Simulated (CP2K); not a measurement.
**Core excitations of 4-methylpyridine**

Aim: the absorption lines of gas-phase 4-methylpyridine (N K edge), atom by atom, and how they depend on functional, basis and the core-level correction.

Calculated with CP2K 2026.2; linear-response TDDFT with core-valence separation, all-electron GAPW.

### 1. Starting point

Bond lengths: C1–C2 1.498 Å, C2–C3 1.396 Å, C3–C4 1.387 Å, C4–N5 1.350 Å, N5–C6 1.350 Å, C2–C7 1.396 Å, C6–C7 1.387 Å, C1–H8 1.094 Å, C1–H9 1.095 Å, C1–H10 1.095 Å, C3–H11 1.085 Å, C4–H12 1.086 Å, C6–H13 1.086 Å, C7–H14 1.085 Å. Angles: C1–C2–C3 120.7°, C1–C2–C7 120.7°, C3–C2–C7 118.5°, C2–C1–H8 110.0°, C2–C1–H9 110.9°, C2–C1–H10 110.9°, H8–C1–H9 108.9°, H8–C1–H10 108.9°, H9–C1–H10 107.2°, C2–C3–C4 118.6°, C2–C3–H11 121.4°, C4–C3–H11 120.0°, C3–C4–N5 123.9°, C3–C4–H12 120.9°.

### 2. Relaxing the start structure

The start structure is a rough guess, built from the bonding pattern.

Contents of run.inp:

```
&GLOBAL
  PROJECT mol
  RUN_TYPE GEO_OPT
  PRINT_LEVEL LOW
  PREFERRED_DIAG_LIBRARY SCALAPACK
&END GLOBAL
&MOTION
  &GEO_OPT
    OPTIMIZER BFGS
    MAX_ITER 60
    MAX_FORCE 6.0E-4
    MAX_DR 6.0E-3
    RMS_DR 3.0E-3
  &END GEO_OPT
&END MOTION
&FORCE_EVAL
  &DFT
    BASIS_SET_FILE_NAME BASIS_MOLOPT_UZH
    POTENTIAL_FILE_NAME POTENTIAL_UZH
    CHARGE 0
    &MGRID
      CUTOFF 320
      REL_CUTOFF 40
    &END MGRID
    &SCF
      EPS_SCF 1.0E-6
      MAX_SCF 60
    &END SCF
    &XC
      &XC_FUNCTIONAL PBE
      &END XC_FUNCTIONAL
    &END XC
  &END DFT
  &SUBSYS
    &CELL
      ABC 12 12 12
      PERIODIC XYZ
    &END CELL
    &TOPOLOGY
      &CENTER_COORDINATES
      &END CENTER_COORDINATES
    &END TOPOLOGY
    &COORD
      C     1.998000   -0.129000    0.099300
      C     0.503800   -0.030200    0.049300
      C    -0.124500    1.205000   -0.120200
      C    -1.509000    1.242000   -0.193000
      N    -2.296100    0.147800   -0.118800
      C    -1.667300   -1.037400    0.030500
      C    -0.289900   -1.176900    0.113400
      H     2.399100   -0.256000   -0.911000
      H     2.434400    0.772200    0.542700
      H     2.312800   -0.978600    0.714400
      H     0.446600    2.124300   -0.194200
      H    -2.036500    2.183000   -0.319600
      H    -2.320300   -1.903800    0.081200
      H     0.148900   -2.162500    0.226200
    &END COORD
    &KIND C
      BASIS_SET TZV2P-MOLOPT-PBE-GTH-q4
      POTENTIAL GTH-PBE-q4
    &END KIND
    &KIND N
      BASIS_SET TZV2P-MOLOPT-PBE-GTH-q5
      POTENTIAL GTH-PBE-q5
    &END KIND
    &KIND H
      BASIS_SET TZV2P-MOLOPT-PBE-GTH-q1
      POTENTIAL GTH-PBE-q1
    &END KIND
  &END SUBSYS
&END FORCE_EVAL
```

Command:

```bash
$ OMP_NUM_THREADS=2 cp2k.psmp -i run.inp -o run.out
```

Numbers of over 12 decimals in the logs are rounded to 6 here.

Output:

```text
 [... set-up and first SCF ...]
    16 DIIS/Diag.  0.61E-06    1.2     0.00000067       -48.2267490487 -1.15E-11
  *** SCF run converged in    16 steps ***
  Electronic density on regular grids:        -36.0000000000        0.0000000000
  Core density on regular grids:               35.9999999973       -0.0000000027
  Total charge density on r-space grids:       -0.0000000026
  Total charge density g-space grids:          -0.0000000026
  Overlap energy of the core charge distribution:               3.41178e-06
[...]
Total charge density on r-space grids:       -0.0000000026
  Total charge density g-space grids:          -0.0000000026
  Overlap energy of the core charge distribution:               2.93949e-06
  Self energy of the core charge distribution:               -114.681934
  Core Hamiltonian energy:                                     35.741160
  Hartree energy:                                              46.163063
  Exchange-correlation energy:                                -15.450042
  Total energy:                                               -48.227749
 ENERGY| Total FORCE_EVAL ( QS ) energy [hartree]            -48.227749
```

Wall time 3.2 min (2 threads of Arm Neoverse V1, shared host); peak memory 1 GiB; 5.5 min of CPU time.

The optimisation converged. Bond lengths (Å): C1–C2 1.504, C2–C3 1.401, C2–C7 1.401, C3–C4 1.397, C4–N5 1.346, N5–C6 1.346, C6–C7 1.397, C–H 1.091 to 1.101.

### 3. N K edge, PBEh(45%), aug-cc-pVDZ

One atom of each bonding pattern is excited: N5 (bonded to 2 C).

Contents of run.inp:

```
&GLOBAL
  PROJECT mol
  RUN_TYPE ENERGY
  PRINT_LEVEL LOW
  PREFERRED_DIAG_LIBRARY SCALAPACK
&END GLOBAL
&FORCE_EVAL
  &DFT
    BASIS_SET_FILE_NAME EMSL_BASIS_SETS
    POTENTIAL_FILE_NAME POTENTIAL
    AUTO_BASIS RI_XAS MEDIUM
    CHARGE 0
    &MGRID
      CUTOFF 300
      REL_CUTOFF 50
      NGRIDS 5
    &END MGRID
    &QS
      METHOD GAPW
    &END QS
    &POISSON
      PERIODIC NONE
      PSOLVER WAVELET
    &END POISSON
    &SCF
      SCF_GUESS ATOMIC
      EPS_SCF 1.0E-07
      MAX_SCF 60
    &END SCF
    &XC
      &XC_FUNCTIONAL
        &HYB_GGA_XC_PBEH
          _BETA 0.45
        &END HYB_GGA_XC_PBEH
      &END XC_FUNCTIONAL
      &HF
        FRACTION 0.45
        &MEMORY
          MAX_MEMORY 4800
        &END MEMORY
      &END HF
    &END XC
    &XAS_TDP
      &DONOR_STATES
        DEFINE_EXCITED BY_INDEX
        ATOM_LIST 5
        STATE_TYPES 1s
        N_SEARCH 7
        LOCALIZE
      &END DONOR_STATES
      TAMM_DANCOFF T
      N_EXCITED 30
      GRID N 150 200
      &KERNEL
        RI_REGION 3
        &XC_FUNCTIONAL
          &HYB_GGA_XC_PBEH
            _BETA 0.45
          &END HYB_GGA_XC_PBEH
        &END XC_FUNCTIONAL
        &EXACT_EXCHANGE
          FRACTION 0.45
        &END EXACT_EXCHANGE
      &END KERNEL
    &END XAS_TDP
    &LOCALIZE
    &END LOCALIZE
  &END DFT
  &SUBSYS
    &CELL
      ABC 13 13 13
      PERIODIC NONE
    &END CELL
    &TOPOLOGY
      &CENTER_COORDINATES
      &END CENTER_COORDINATES
    &END TOPOLOGY
    &COORD
      C     2.015385   -0.126621    0.113346
      C     0.515965   -0.031381    0.043555
      C    -0.136278    1.197895   -0.120802
      C    -1.529754    1.233341   -0.208576
      N    -2.318294    0.144851   -0.142340
      C    -1.686012   -1.031785    0.019799
      C    -0.299021   -1.168871    0.117567
      H     2.441154   -0.254455   -0.893953
      H     2.457022    0.782811    0.540369
      H     2.336184   -0.987155    0.714258
      H     0.435744    2.125442   -0.175710
      H    -2.045466    2.188768   -0.337418
      H    -2.328004   -1.915012    0.076102
      H     0.141375   -2.157827    0.253804
    &END COORD
    &KIND C
      BASIS_SET aug-cc-pVDZ
      POTENTIAL ALL
    &END KIND
    &KIND N
      BASIS_SET aug-cc-pVDZ
      POTENTIAL ALL
    &END KIND
    &KIND H
      BASIS_SET aug-cc-pVDZ
      POTENTIAL ALL
    &END KIND
  &END SUBSYS
&END FORCE_EVAL
```

Output:

```text
[banner, memory and clock lines left out]
 [... set-up lines ...]
 [... banner ...]
 TOTAL NUMBERS AND MAXIMUM NUMBERS
  Total number of            - Atomic kinds:                                   3
                             - Atoms:                                         14
                             - Shell sets:                                    91
                             - Shells:                                        98
                             - Primitive Cartesian functions:                168
                             - Cartesian basis functions:                    238
                             - Spherical basis functions:                    224
  Maximum angular momentum of the orbital basis functions:                     2
 SCF PARAMETERS         Density guess:                                    ATOMIC
                        max_scf:                                              60
                        max_scf_history:                                       0
                        max_diis:                                              4
                        eps_scf:                                        1.00E-07
                        eps_scf_history:                                0.00E+00
                        eps_diis:                                       1.00E-01
                        eps_eigval:                                     1.00E-05
                        level_shift [a.u.]:                             0.000000
                        Mixing method:                           DIRECT_P_MIXING
                        No outer SCF
 Extrapolation method: initial_guess
 Number of electrons:                                                         50
 Number of occupied orbitals:                                                 25
 Number of molecular orbitals:                                                25
 Number of orbital functions:                                                224
 Number of independent orbital functions:                                    224
 SCF WAVEFUNCTION OPTIMIZATION
  Step     Update method      Time    Convergence         Total energy    Change
     1 P_Mix/Diag. 0.40E+00   26.5     2.31264391      -289.4954173607 -2.89E+02
     2 P_Mix/Diag. 0.40E+00    4.4     0.86306853      -288.3543453041  1.14E+00
     3 P_Mix/Diag. 0.40E+00    4.4     0.52564782      -287.8381675343  5.16E-01
     4 P_Mix/Diag. 0.40E+00    4.4     0.31894191      -287.5929574670  2.45E-01
     5 P_Mix/Diag. 0.40E+00    4.4     0.19316954      -287.4698165974  1.23E-01
     6 P_Mix/Diag. 0.40E+00    4.4     0.11666294      -287.4048245556  6.50E-02
     7 P_Mix/Diag. 0.40E+00    4.4     0.07271008      -287.3691339993  3.57E-02
     8 DIIS/Diag.  0.18E-02    4.4     0.09053663      -287.3489530336  2.02E-02
     9 DIIS/Diag.  0.15E-03    4.4     0.00017550      -287.3205472308  2.84E-02
    10 DIIS/Diag.  0.86E-04    4.4     0.00026154      -287.3205473101 -7.93E-08
    11 DIIS/Diag.  0.10E-03    4.3     0.00008067      -287.3205473282 -1.81E-08
    12 DIIS/Diag.  0.80E-05    4.4     0.00004368      -287.3205473362 -7.97E-09
    13 DIIS/Diag.  0.61E-05    4.4     0.00000379      -287.3205473363 -1.22E-10
    14 DIIS/Diag.  0.33E-05    4.4     0.00000193      -287.3205473364 -3.17E-11
    15 DIIS/Diag.  0.11E-05    4.4     0.00000244      -287.3205473364 -9.32E-12
    16 DIIS/Diag.  0.13E-06    4.4     0.00000041      -287.3205473364 -1.36E-12
    17 DIIS/Diag.  0.96E-07    4.4     0.00000015      -287.3205473364  1.71E-13
    18 DIIS/Diag.  0.32E-07    4.4     0.00000003      -287.3205473364 -5.68E-14
  *** SCF run converged in    18 steps ***
  Electronic density on regular grids:        -36.9296958769       13.0703041231
  Core density on regular grids:               50.0000000000       -0.0000000000
  Hard and soft densities (Lebedev):         -292.9340598318     -279.8637552817
  Total Rho_soft + Rho1_hard - Rho1_soft      -50.0000004270
  Total charge density (r-space):              -0.0000004270
  Total Rho_soft + Rho0_soft (g-space):        -0.0000005010
  Overlap energy of the core charge distribution:               1.07367e-05
  Self energy of the core charge distribution:               -232.349374
  Core Hamiltonian energy:                                    -48.118154
  Hartree energy:                                              91.923867
  Exchange-correlation energy:                                 -9.478207
  Hartree-Fock Exchange energy:                               -18.070795
  GAPW| Exc from hard and soft atomic rho1:                   -14.178886
  GAPW| local Eh = 1 center integrals:                        -57.049008
  Total energy:                                              -287.320547
  !===========================================================================!
  !                              XAS TDP                                      !
  !    Starting TDDFPT driven X-rays absorption spectroscopy calculations     !
  !===========================================================================!
  # Create and initialize the XAS_TDP environment
 LOCALIZE| The spread relative to a set of orbitals is computed
 LOCALIZE| Orbitals to be localized: Those with index between          1 and        7
 LOCALIZE| Spread defined by the Berry phase operator
 LOCALIZE| Optimal unitary transformation generated by Jacobi algorithm
  XAS_TDP| Reference calculation: Restricted Closed-Shell Kohn-Sham
  XAS_TDP| Tamm-Dancoff Approximation (TDA): On
  XAS_TDP| Transition Dipole Representation: VELOCITY
  XAS_TDP| EPS_PGF_XAS: 1.0E-05 (= EPS_PGF_ORB)
  XAS_TDP| EPS_FILTER: 1.0E-10
  XAS_TDP| Radial Grid(s) Info: Kind,  na,  nr
                                   N, 150, 200
  XAS_TDP| RI Region's Radius:  3.00 Ang
  XAS_TDP| XC Kernel Functional(s) used for the kernel:
 [... set-up lines ...]
  XAS_TDP| Exact Exchange Kernel: Yes
  EXACT_EXCHANGE| Scale: 0.450
  EXACT_EXCHANGE| Potential : Coulomb
  EXACT_EXCHANGE| EPS_SCREENING: 1.0E-08
  XAS_TDP| Overlap matrix occupation:  1.00
  # Localizing core orbitals for better identification
    Spread Functional     sum_in -w_i ln(|z_in|^2)    sum_in w_i(1-|z_in|^2)
                          sum_in w_i(1-|z_in|^2)/n
    Initial Spread (Berry) :                 2.1974981202        2.1750556724
                                             0.3107222389
    Localization by iterative Jacobi rotation
    Localization  for spin   1 converged in      3 iterations
    Spread Functional     sum_in -w_i ln(|z_in|^2)    sum_in w_i(1-|z_in|^2)
                          sum_in w_i(1-|z_in|^2)/n
    Total Spread (Berry) :                   0.6615210218        0.6608328253
                                             0.0944046893
  # Diagonalize localized MOs wrt the KS matrix in the subspace of each excited
    atom for better donor state identification.
  # Assign the relevant subset of the    7  lowest energy MOs to excited atoms
                    Associated    Associated        Distance to   MO spread (Ang^2)
  Spin  MO index    atom index     atom kind    MO center (Ang)   -w_i ln(|z_ij|^2)
     1         1             5             N          1.819E-04           1.985E-02
  # Integrating the xc kernel on the atomic grids ...
      Excited atom, natoms in RI_REGION:
                 5                    8
  # Computing the RI 3-center Coulomb integrals ...
  # Computing the RI 3-center Exchange integrals for batch    1(/   1) of 1 atoms of kind: N
  # Start of calculations for donor state of type 1s for atom   5 of kind N
    The following localized MO(s) have been associated with the donor state(s)
    based on the overlap with the components of a minimal STO basis:
                                             Spin   MO index     overlap(sum)
                                                1          1          0.99121
    The next best overlap for spin 1 is 0.00000 for MO with index    1
    Mulliken population analysis retricted to the associated MO(s) yields:
                                                  Spin  MO index     charge
                                                     1         1      0.991
    Calculations done:
    First singlet XAS excitation energy (eV):                394.872293
  !===========================================================================!
  !     End of TDDFPT driven X-rays absorption spectroscopy calculations      !
  !===========================================================================!
 ENERGY| Total FORCE_EVAL ( QS ) energy [hartree]           -287.320547
```

Elapsed: 1.8 min, on 2 threads; peak memory 2.5 GiB; 3.3 min of CPU time.

224 basis functions. The leading line of an atom is its first one with 35 % of the strongest within 2.5 eV of its lowest line over the strength cut. The first lines with a strength over 0.0015, states within 0.01 eV together:

```
              atom  energy (eV)  states  strength, one atom
N5 (bonded to 2 C)       394.87       1              0.0512
                         400.65       1              0.0025
                         401.68       1              0.0041
                         402.03       2              0.0056
                         402.24       1              0.0041
                         402.48       1              0.0038
                         402.70       1              0.0018
```

On this uncorrected scale the thresholds (GW2X ionisation energy less its shift, from the run below) lie at N5 400.4 eV; lines above them are discretised continuum.

Broadened with Gaussians of full width 0.5 eV, alike atoms added (oscillator strength per eV; rows of zeros left out):

```
E (eV)    sum
394.25  0.001
394.50  0.021
394.75  0.081
395.00  0.080
395.25  0.020
395.50  0.001
399.50  0.002
399.75  0.002
400.00  0.002
400.25  0.004
400.50  0.006
400.75  0.005
401.00  0.002
401.25  0.002
401.50  0.007
401.75  0.015
402.00  0.020
402.25  0.020
402.50  0.018
402.75  0.015
403.00  0.011
403.25  0.009
403.50  0.011
403.75  0.024
```

### 4. GW2X correction, N K edge

Changed: GW2X switched on. The orbitals of the earlier run with this functional and basis are copied in, so most of the SCF is skipped.

Changes to run.inp since step 3:

```diff
@@ -25,3 +25,3 @@
     &SCF
-      SCF_GUESS ATOMIC
+      SCF_GUESS RESTART
       EPS_SCF 1.0E-07
@@ -64,2 +64,4 @@
       &END KERNEL
+      &GW2X
+      &END GW2X
     &END XAS_TDP
```

Output:

```text
 [... SCF ...]
 Total energy:                                              -287.320547
 [...]
  # Start of calculations for donor state of type 1s for atom   5 of kind N
    The following localized MO(s) have been associated with the donor state(s)
    based on the overlap with the components of a minimal STO basis:
                                             Spin   MO index     overlap(sum)
                                                1          1          0.99121
    The next best overlap for spin 1 is 0.00000 for MO with index    1
    Mulliken population analysis retricted to the associated MO(s) yields:
                                                  Spin  MO index     charge
                                                     1         1      0.991
    - GW2X correction for donor MO with spin  1 and MO index    1:
                             iteration                convergence (eV)
                                     1                       13.799223
                                     2                        4.075686
                                     3                        0.116066
                                     4                        0.000076
      Final GW2X shift for this donor MO (eV):   4.796422
    Calculations done:
    First singlet XAS excitation energy (eV):                399.668716
    Ionization potentials for XPS (GW2X):                    405.231841
  !===========================================================================!
  !     End of TDDFPT driven X-rays absorption spectroscopy calculations      !
  !===========================================================================!
 ENERGY| Total FORCE_EVAL ( QS ) energy [hartree]           -285.749982
```

Run time: 37 s. Hardware: 2 threads; peak memory 2.6 GiB.

The closing ENERGY line (-285.750 Ha) differs from the SCF total energy (-287.321 Ha); it is printed after the GW2X step and isn't used here.

Against PBEh(45%) in aug-cc-pVDZ, the leading line moves by +4.80 eV, to 399.67 eV.

```
atom  GW2X shift (eV)  core ionisation energy (eV)  leading line (eV)  term value (eV)
  N5             4.80                       405.23             399.67             5.56
```

### 5. Another functional, N K edge

Changed: functional from PBEh(45%) to PBEh(60%).

Changes to run.inp since step 3:

```diff
@@ -32,3 +32,3 @@
         &HYB_GGA_XC_PBEH
-          _BETA 0.45
+          _BETA 0.60
         &END HYB_GGA_XC_PBEH
@@ -36,3 +36,3 @@
       &HF
-        FRACTION 0.45
+        FRACTION 0.6
         &MEMORY
@@ -57,3 +57,3 @@
           &HYB_GGA_XC_PBEH
-            _BETA 0.45
+            _BETA 0.60
           &END HYB_GGA_XC_PBEH
@@ -61,3 +61,3 @@
         &EXACT_EXCHANGE
-          FRACTION 0.45
+          FRACTION 0.6
         &END EXACT_EXCHANGE
```

Output:

```text
 [... SCF ...]
 Total energy:                                              -287.344376
 [...]
  # Start of calculations for donor state of type 1s for atom   5 of kind N
    The following localized MO(s) have been associated with the donor state(s)
    based on the overlap with the components of a minimal STO basis:
                                             Spin   MO index     overlap(sum)
                                                1          1          0.99268
    The next best overlap for spin 1 is 0.00000 for MO with index    1
    Mulliken population analysis retricted to the associated MO(s) yields:
                                                  Spin  MO index     charge
                                                     1         1      0.993
    Calculations done:
    First singlet XAS excitation energy (eV):                399.663392
  !===========================================================================!
  !     End of TDDFPT driven X-rays absorption spectroscopy calculations      !
  !===========================================================================!
 ENERGY| Total FORCE_EVAL ( QS ) energy [hartree]           -287.344376
```

The job ended after 2 min (2 threads; peak memory 2.5 GiB).

Against PBEh(45%) in aug-cc-pVDZ, the leading line moves by +4.79 eV, to 399.66 eV; the strength of N5's goes from 0.0512 to 0.0592. The next line of N5 over the strength cut lies 6.26 eV higher, against 5.78.

(Continued in part 2 of 2.)

[Banner, clock and machine lines of the logs are left out without a mark of their own.]

[Logs are printed without paths, hosts, clocks, repeated set-up lines and the standing remarks that a program may print on its own settings, such as how far it seeks lower states.]

[Hosts, paths, dates, database ids (printed as entryN), source tags and the programs' standing remarks are cut or masked in the printed files.]
